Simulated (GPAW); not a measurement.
# Full monolayers on Ta(100): dipole and work function

One adsorbate to each surface atom of Ta(100). How do the overlayers move the work function, and does the slab's dipole account for it?

Set-up. GPAW 26.7.0, plane waves with PAW setups, PBE; 5 layers of Ta at the tabulated lattice constant, the lower ones held, adsorbate and upper ones relaxed in a 1×1 cell of 10.956 Å², a dipole layer in the vacuum. The dipole counts positive along the outward normal of the covered face; e/ε0 = 180.95 V Å.

The runs, one held back:

| adsorbate | height (Å) | dipole (e Å) | bare face (eV) | covered face (eV) |
| --- | --- | --- | --- | --- |
| O | 1.73 | −0.2775 | 3.99 | 8.57 |
| S | 1.72 | −0.1110 | 3.98 | 5.81 |
| Si | 1.96 | −0.0477 | 3.96 | 4.75 |
| H | 0.51 | 0.0174 | 3.95 | 3.66 |
| Li | 1.99 | 0.0549 | 3.97 | 3.06 |
| N | 0.36 | 0.0252 | 3.96 | ? |

To predict: What is the work function of the face covered with N?

Worked answer. A layer of dipoles p on area A makes a potential step of −e p/(ε0 A), so the covered face lies below the bare one by 180.95 × 0.0252 / 10.956 = 0.42 eV, which gives 3.96 − 0.42 = 3.54 eV; the run gives 3.54 eV. Over the whole set the covered face runs from 8.57 eV (O) to 3.06 eV (Li), while the bare lower face stays between 3.95 and 3.99 eV. Among the 6 single atoms electronegativity alone doesn't order the step (r = 0.67). The agreement is built in: with a dipole layer the step equals the dipole term up to numerical noise, so it checks the arithmetic, not the physics. H and N move the work function against the sign that electronegativity suggests: at a full monolayer the height of the layer and the charge pushed back into the metal count as much as the charge that the atom draws.

Caveats: One starting site was tried for each adsorbate, and a full monolayer is often more than a real surface holds. 5 layers are thin, so the bare face feels the overlayer. No run was spin-polarised, so magnetic states weren't tested.

Measured cost of this study's runs, whether or not they are used above (GPAW, PBE, 6 atoms, k-mesh 10×10), all on 1 thread of Arm Neoverse V1, shared host:

| run | formula | cutoff | wall time |
| --- | --- | --- | --- |
| relaxation | LiTa5 | 400 eV | 61 min |
| whole script | LiTa5 | 400 eV | 14 min |
| relaxation | Ta5S | 400 eV | 74 min |
| whole script | Ta5S | 400 eV | 4.8 min |
| relaxation | Ta5Si | 400 eV | 73 min |
| whole script | Ta5Si | 400 eV | 6.5 min |
| relaxation | Ta5O | 500 eV | 61 min |
| whole script | Ta5O | 500 eV | 6.8 min |
| relaxation | Ta5H | 500 eV | 38 min |
| whole script | Ta5H | 500 eV | 4.7 min |
| relaxation | Ta5N | 500 eV | 44 min |
| whole script | Ta5N | 500 eV | 4.7 min |
